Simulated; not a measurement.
Below: the electronic bands of Sn wire along [100], 21 atoms a period, H-terminated.

Method: DFT r2SCAN, plane waves, PAW; bands of a perfect wire at the PBE geometry; PAW set soft_1. Run with cutoff 500 eV, 1×1×10 k-mesh, Fermi-Dirac occupations, smearing width 0.05 eV, PAW set soft 1. The program's warnings: k point list ram cut.

Electronic bands along the path, in eV, zero at the Fermi level; v1 is the highest filled band, c1 the lowest empty one:

```csv
point,v4,v3,v2,v1,c1,c2,c3,c4
Γ,-1.32,-1.23,-1.23,-1.04,1.03,1.62,1.70,1.75
halfway,-1.55,-1.28,-1.20,-1.20,1.26,1.40,1.40,1.61
Z,-1.56,-1.51,-1.47,-1.47,1.21,1.23,1.28,1.28
```

**Question.** Describe the result.

The 314 valence electrons fill 157 bands exactly, which allows a gap. The path shows a direct gap of 2.07 eV (valence top at Γ, conduction bottom at Γ).

The run (SCF and bands, r2SCAN, Sn21H20, 41 atoms, k-mesh 1×1×10, cutoff 500 eV) took 34 min on 4 threads of Arm Neoverse V1, shared host.

[Logs are printed without paths, hosts, clocks, repeated set-up lines and the standing remarks that a program may print on its own settings, such as how far it seeks lower states.]

[Hosts, paths, dates, database ids (printed as entryN), source tags and the programs' standing remarks are cut or masked in the printed files.]
